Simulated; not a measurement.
# Metal on semiconductor: SiC/MoS2/MgB2, part 3 of 5

Aim: where the metal's Fermi level sits in the semiconductor's gap in SiC/MoS2/MgB2, and what the stack passes. The semiconductor is SiC zinc blende(111), undoped, with its far face capped by hydrogen, and the metal is MgB2 AlB2(0001), with MoS2 3R layers between them (two layers in the relaxed core). After relaxation the nearest pair at the metal is Mg–S at 2.47 Å, along the normal. The common net has a side of 3.097 Å, which strains the semiconductor by +0.0 %, the layer between by -2.3 % and the metal by +0.9 %, against typed lattice constants near PBE's. The first steps treat the bulk crystals alone.

PBE+D3(BJ) DFT, plane waves, PAW files (the session's first sound run).

So far. Step 4 (Relaxing the interfaces): The largest force component on a free atom ends at 0.037 eV/Å. At one or more of this run's solves the program warned of density in the dipole ramp over its bound, where dipole, forces and levels can be off.

## 5. T(E) from the semiconductor into the metal, atomic planes in the barrier 3, gap between the electrodes 7.97 Å

This step: PBE DFT, plane waves, PAW files; ballistic transmission by layer matching between semi-infinite leads.

System of this step: SiC/MoS2/MgB2. The cell holds 36 atoms: 7 C, 7 Si, 2 S, 1 Mo, 6 Mg, 12 B and 1 H. Cell: a = 3.097 Å, b = 3.097 Å, c = 57.500 Å, α = 90.0°, β = 90.0°, γ = 120.0°. Regions: left electrode, 14 atoms (7 C and 7 Si); barrier, 3 atoms (2 S and 1 Mo); right electrode, 18 atoms (6 Mg and 12 B). Vacuum lies along c.

The semiconductor is one lead and the metal the other. The lead's open channels mark its band edges against the Fermi level.

The input, input.yaml:

```yaml
crystal:
  lattice:
    - [3.097, 0.0, 0.0]
    - [-1.5485, 2.6820806755, 0.0]
    - [0.0, 0.0, 57.5001588826]
  atoms:
    - { symbol: C, position: [0.66666667, 0.33333333, 0.140869176] }
    - { symbol: Si, position: [0.0, 0.0, 0.1516974666] }
    - { symbol: C, position: [0.0, 0.0, 0.1844752514] }
    - { symbol: Si, position: [0.33333333, 0.66666667, 0.195303542] }
    - { symbol: C, position: [0.33333333, 0.66666667, 0.2280813269] }
    - { symbol: Si, position: [0.66666667, 0.33333333, 0.2389096175] }
    - { symbol: C, position: [0.66666667, 0.33333333, 0.2716874023] }
    - { symbol: Si, position: [0.0, 0.0, 0.2825156929] }
    - { symbol: C, position: [0.0, 0.0, 0.3152934778] }
    - { symbol: Si, position: [0.33333333, 0.66666667, 0.3261217684] }
    - { symbol: C, position: [0.33333333, 0.66666667, 0.3588995533] }
    - { symbol: Si, position: [0.66666667, 0.33333333, 0.3697278439] }
    - { symbol: C, position: [0.66666667, 0.33333333, 0.4029331481] }
    - { symbol: Si, position: [0.0, 0.0, 0.4129053926] }
    - { symbol: S, position: [0.0, 0.0, 0.4515819524] }
    - { symbol: Mo, position: [0.66666667, 0.33333333, 0.4803683532] }
    - { symbol: S, position: [0.0, 0.0, 0.5085033962] }
    - { symbol: Mg, position: [0.0, 0.0, 0.5515178787] }
    - { symbol: B, position: [0.33333333, 0.66666667, 0.5783343647] }
    - { symbol: B, position: [0.66666667, 0.33333333, 0.5783060185] }
    - { symbol: Mg, position: [0.0, 0.0, 0.608167324] }
    - { symbol: B, position: [0.33333333, 0.66666667, 0.6381777553] }
    - { symbol: B, position: [0.66666667, 0.33333333, 0.6381777553] }
    - { symbol: Mg, position: [0.0, 0.0, 0.6681881866] }
    - { symbol: B, position: [0.33333333, 0.66666667, 0.698198618] }
    - { symbol: B, position: [0.66666667, 0.33333333, 0.698198618] }
    - { symbol: Mg, position: [0.0, 0.0, 0.7282090493] }
    - { symbol: B, position: [0.33333333, 0.66666667, 0.7582194806] }
    - { symbol: B, position: [0.66666667, 0.33333333, 0.7582194806] }
    - { symbol: Mg, position: [0.0, 0.0, 0.788229912] }
    - { symbol: B, position: [0.33333333, 0.66666667, 0.8182403433] }
    - { symbol: B, position: [0.66666667, 0.33333333, 0.8182403433] }
    - { symbol: Mg, position: [0.0, 0.0, 0.8482507746] }
    - { symbol: B, position: [0.33333333, 0.66666667, 0.878261206] }
    - { symbol: B, position: [0.66666667, 0.33333333, 0.878261206] }
    - { symbol: H, position: [0.66666667, 0.33333333, 0.121738794] }
kpoints:
  mp_grid: { grid: [12, 12, 1] }
scf:
  occupations: { method: fermi_dirac, width: 0.1 }
  max_iter: 150
hamiltonian:
  xc: pbe
efield:
  axis: 3
  dipole_correction: true
output:
  transmission:
    kmesh: [18, 18]
    e_range: [-2.5, 2.5]
    de: 0.05
    leads: [[5, 7], [26, 29]]
  dos: { projected: true, e_range: [-6, 5], de: 0.05 }
  write_potential: true
  write_density: true
  volumetric_format: npy
  elf: true
```

On the command line:

```sh
$ dft run input.yaml --threads 4 --pin off --max-ram 16384MiB --backend cpu --events-out ev --progress --plain --runs-dir out
```

Numbers of over 12 decimals in the logs are rounded to 6 here.

Log:

```text
[...]
Crystal: 36 atoms, lattice volume = 477.620 Å³
Basis set: ecut = 420 eV, 9289 PW (Γ)
Bands: 126, of which v1, the nominal top of the filled ones, is band 90 counted from 1 (89 counted from 0)
Symmetry: 6 space group operations
[...]
k-points: 19 of 144 (time reversal used)
[...]
SCF iter   1: F=—  HF=-26402.233802 eV  |F-HF|=—  |Δ(HF+E_count)|=         —  Δρ=6.42e-3  dr2=1.79e1  ethr=1.77e-3  p=-0.200 e·Å  D=-7.56e-2 V/Å  ΔV_dip=4.35 eV  dr2_dipole=1.82e1  V_vac-E_F(+/−)=6.22/1.87 eV  ⟨swp⟩=8.1  Hψ=12681  notcnv=0  defer=244
[...]
SCF iter  11: F=-26402.119918 eV  HF=-26402.119918 eV  |F-HF|=1.41e-8  |Δ(HF+E_count)|=   1.78e-8  Δρ=1.20e-6  dr2=2.03e-8  ethr=5.59e-11  p=-0.143 e·Å  D=-5.42e-2 V/Å  ΔV_dip=3.12 eV  dr2_dipole=1.01e-9  V_vac-E_F(+/−)=5.90/2.79 eV  ⟨swp⟩=18.4  Hψ=11261  notcnv=0
[...]
SCF 1 converged in 11 iterations: F = -26402.119918 eV  dr2 = 2.03e-8
[...]
transmission: 168 of 1665 steps passed
transmission: 336 of 1665 steps passed
[...]
transmission: 1665 of 1665 steps passed
WARN: The output density's exchange-correlation potential varies sharply where the density is thin. Do not read a vacuum level from v_tot or v_xc, or from such a field of the output density. On a cell that repeats whose density bears no net charge and no dipole along the vacuum's axis use v_es (v_loc + v_h of the components); under efield.dipole_correction with no amplitude use v_es + v_field, which holds any externa [...]
SCF converged after 11 iterations
Free energy (F): -26402.119918 eV
[...]
Internal energy: -26401.911513 eV  (E = F + TS)
E sigma→0 (E₀):  -26402.015715 eV
Entropy (-TS):   -0.208405 eV (-5.789 meV/atom)
Fermi energy:    7.227913 eV
Dipole field:    D = -0.054223 V/Å  (p = -0.143121 e·Å, saw-weighted, corrected)
Work function:   Φ+ = 5.9020 eV (in doubt: plateau slope 1.3e-2 eV/Å)   Φ− = 2.7855 eV
[...]
--- Band table (eV; the first three rows and the last of 19) ---
  k-point 0: bands = [... 86 lower, 7.8795, 7.9217, 7.9217, 8.2647, 8.4355, 8.4355, 8.4646, 8.4646, ... 32 higher]
  k-point 1: bands = [... 86 lower, 7.5841, 7.6247, 7.9180, 7.9236, 7.9322, 8.2069, 8.5088, 8.7200, ... 32 higher]
  k-point 2: bands = [... 86 lower, 6.8305, 6.9399, 7.0080, 7.6265, 7.7190, 7.8157, 8.7781, 9.1024, ... 32 higher]
  k-point 18: bands = [... 86 lower, 5.7280, 6.4519, 6.4807, 7.1961, 7.3468, 7.4492, 7.5714, 7.7822, ... 32 higher]
--- Transmission ---
  basis      : 73 plane waves across, 45 finite elements along
  points     : 37, standing for a mesh of 18 x 18
  energies   : 101 from -2.500000 to 2.500000 eV about the Fermi level, 0.050000 eV apart; the leads are filled to 0.000000 eV, and channels, transmission and decay are at 0.000000 eV
  crystal 0  : C1Si1, at the sites [5, 7], period 2.5074 Å, over 15.04 Å; its Hamiltonian steps by up to 130.7 meV: too much for a lead, lay more layers or, if its atoms are ordered, name the step of that order
    offset         : up to 0.0000 Å between an atom of the period and one for which it stands
    channels       : 2.777778e-2 a spin
    conductance    : none, the energies end too early or step too widely for 300 K: set another output.transmission.e_range or a lower de, or, where they end at an eighth of basis.ecutwfc, a higher one
    slowest decay  : 0.0875 /Å at (0.4444, 0.0556)
  crystal 1  : B2Mg1, at the sites [26, 29], period 3.4512 Å, over 19.56 Å; its Hamiltonian steps by up to 31.4 meV: too much for a lead, lay more layers or, if its atoms are ordered, name the step of that order
[...]
channels       : 7.901235e-1 a spin
[...]
slowest decay  : 0.0922 /Å at (0.3333, 0.1111)
  junction   : crystal 0 to crystal 1, 16.88 to 38.71 Å
    transmission   : 4.199236e-4 a spin
[...]
```

Elapsed: 89 s, on 4 threads of Intel Xeon Platinum 8488C (Sapphire Rapids), shared host; peak memory 2.4 GiB.

In the SCF lines HF is the Harris–Foulkes energy and dr2 the Hartree energy of the density residual, in eV; the loop may stop once dr2 is under the threshold and the program's other checks hold. Hψ counts applications of the Hamiltonian.

This step gave:

```yaml
free_energy: -26402.1199 eV
fermi_energy: 7.228 eV
level_to_which_the_leads_are_filled: 0 eV from the Fermi level
transmission_at_the_fermi_level_a_spin_zone_mean: 4.20e-4
channels_of_the_lower_lead: 0.02778
channels_of_the_upper_lead: 0.7901
potential_step_in_the_lower_lead: 130.7 meV
potential_step_in_the_upper_lead: 31.4 meV
```

One spin. Transmission, zone mean against energy, zero at the Fermi level:

```csv
energy (eV),"transmission, zone mean"
-2.50,0.0178
-2.45,0.0297
-2.35,0.00573
-2.15,1.5e-4
-2.00,9.3e-5
-1.80,6.7e-8
-1.65,4.3e-9
-1.45,0
-1.30,0
-1.10,0
-0.95,0
-0.80,0
-0.60,0
-0.45,0
-0.25,0
-0.10,1.7e-4
0.00,4.2e-4
0.10,7.4e-4
0.25,0.00152
0.45,0.00276
0.60,0.00315
0.80,0.00550
0.95,0.0206
1.10,0.0386
1.15,0.0425
1.30,0.0389
1.45,0.0211
1.65,0.0884
1.80,0.186
1.90,0.244
2.00,0.139
2.15,0.0917
2.35,0.0973
2.50,0.0939
```

One spin. The open channels, zone mean by energy, zero at the Fermi level:

```csv
energy (eV),lower lead,upper lead
-2.50,1.03,0.991
-2.35,0.806,1.12
-2.25,0.713,0.972
-2.10,0.583,1
-1.95,0.435,1.01
-1.80,0.324,0.948
-1.70,0.213,0.910
-1.55,0.102,0.873
-1.40,0,0.873
-1.30,0,0.873
-1.15,0,0.938
-1.00,0,0.901
-0.90,0,0.920
-0.75,0,0.883
-0.60,0,0.846
-0.45,0,0.864
-0.35,0,0.938
-0.20,0,0.846
-0.05,0.00926,0.827
0.00,0.0278,0.790
0.05,0.0278,0.790
0.20,0.0648,0.846
0.35,0.102,0.704
0.45,0.120,0.639
0.60,0.139,0.639
0.75,0.176,0.651
0.90,0.213,0.596
1.00,0.269,0.596
1.15,0.306,0.577
1.30,0.343,0.633
1.40,0.343,0.596
1.55,0.472,0.633
1.70,0.528,0.633
1.80,0.528,0.633
1.95,0.602,0.670
2.10,0.602,0.657
2.25,0.676,0.679
2.35,0.75,0.753
2.50,0.861,0.827
```

Transmission over k1 and k2. At 0.0000 eV from the Fermi level.

Ten even steps from '_' (0.00 × 1e-2) to '@' (3.21 × 1e-2):
```
__::______________::________________
____________________________________
____________________________________
____________________________________
____________________________________
____________________________________
____________________________________
____________________________________
@@::______________________________::
____________________________________
____________________________________
____________________________________
____________________________________
____________________________________
____________________________________
____________________________________
__________________::______________::
@@________________@@________________
```
Columns: k1 (b1) from -0.5 to 0.444; rows upwards: k2 (b2) from -0.5 to 0.444.

Projected DOS an atom over height of the atomic layer and energy from the Fermi level. Layers: H C Si C Si C Si C Si C Si C Si C Si S Mo S Mg B2 Mg B2 Mg B2 Mg B2 Mg B2 Mg B2; projections on atoms miss part of the total, and the computed bands can run out at the top of the range; a column is the mean of 2 neighbouring layers, the last of those left over.

Ten even steps from '_' (0.00 states/eV) to '@' (1.54 states/eV), each cell a mean:
```
__..............__..__..__..__
..::............______......__
..::::......::::..____________
__....::::..::::::____________
__............::::..__________
____________....--..__________
____________..::##..__________
______________..**____________
______________--@@..________..
______________..==..__..__....
______________..==............
________________..............
__________________..........::
..______________..............
....::::....____--..::::::::..
::--------::__..++::..........
::----------....++............
::==--------::::++............
::--------------++..........__
::----------==--==..........__
::::::::::::----==............
::::::::::::--::==......____..
```
Columns: height of the atomic layer (Å) from 7.55 to 49.6 (not evenly spaced); rows upwards: energy from the Fermi level (eV) from -6 to 5.

ELF in the ca plane at fractional y = 0.333, with atoms of C and Si and Mo and B and H within 0.2 Å of it. It is the smooth field of the valence electrons, not physical close to the nuclei.

Ten even steps from '0' (0.01) to '9' (0.80), each cell a mean:
```
21246633674256542112358999862136899985114899
20012237888522210123577534774247743575225753
20001249759721100024677200564246500265335620
20012226888423210123577645774247754675225764
21357632564257643111257999862136899984114899
34689973222589986310015788740014788862002688
45799984333699987310014667630003667651001567
33589963232589875310025888741014788862002688
```
Columns run along c (16.0 Å, from fractional 0.43 to 0.70 of the cell), rows up along a (3.1 Å). Atoms in or near the plane, at fractional coordinates: Mo at (0.48, 0.67), B at (0.58, 0.67), B at (0.64, 0.67), B at (0.70, 0.67).

Valence density in the ca plane at fractional y = 0.333, with atoms of C and Si and Mo and B and H within 0.2 Å of it. It is the smooth field of the valence electrons, not physical close to the nuclei.

Ten steps, logarithmic in the rise over the least value, from '0' (0.0 e/Å³) to '9' (6.5 e/Å³), each cell a mean:
```
21223321123443334555321123345776433321001123
20011110123323456665310012358998632110001123
20001100123202456776410011358999632100001124
20011111123333456665310012347998532110001123
21233322224443334554321233335675433321001123
22345432234443212343322344443333344432101223
23455543234432111233222345443333345432111223
22344432234443222344322344443443344432101223
```
Columns run along c (16.0 Å, from fractional 0.29 to 0.57 of the cell), rows up along a (3.1 Å). Atoms in or near the plane, at fractional coordinates: Si at (0.37, 0.67), C at (0.40, 0.67), Mo at (0.48, 0.67).

Electrostatic potential energy in the ca plane at fractional y = 0.333, with atoms of C and Si and Mo and B and H within 0.2 Å of it. With pseudopotentials it is smooth inside the atoms' cores, unlike the true potential.

Ten even steps from '0' (-46 eV) to '9' (12 eV), each cell a mean:
```
99999999999999999999987889999998999875578887
99999999999999999986741379999999999740027721
99999999999999999961410169999999999720016500
99999999999999999987751489999999999841037731
99999999999999999999988889999988899876678988
99999999999999999999998878999877899988899998
99999999999999999999998777898877899989999998
99999999999999999999998878999888899988889998
```
Columns run along c (16.0 Å, from fractional 0.00 to 0.28 of the cell; values clipped at the 3rd and 97th percentile), rows up along a (3.1 Å). Atoms in or near the plane, at fractional coordinates: C at (0.14, 0.67), Si at (0.24, 0.67), C at (0.27, 0.67), H at (0.12, 0.67).

The semiconductor's channels close between -1.45 and -0.10 eV. In the worse lead the potential repeats within 131 meV, which the program flags as too much for a lead, so a field runs through the lead, as a polar stacking gives, or the lead is short. At one or more of this run's solves the program warned of density in the dipole ramp over its bound, where dipole, forces and levels can be off.

(Part 3 of 5 ends here.)

[Logs are printed without paths, hosts, clocks, repeated set-up lines and the standing remarks that a program may print on its own settings, such as how far it seeks lower states.]

[Hosts, paths, dates, database ids (printed as entryN), source tags and the programs' standing remarks are cut or masked in the printed files.]
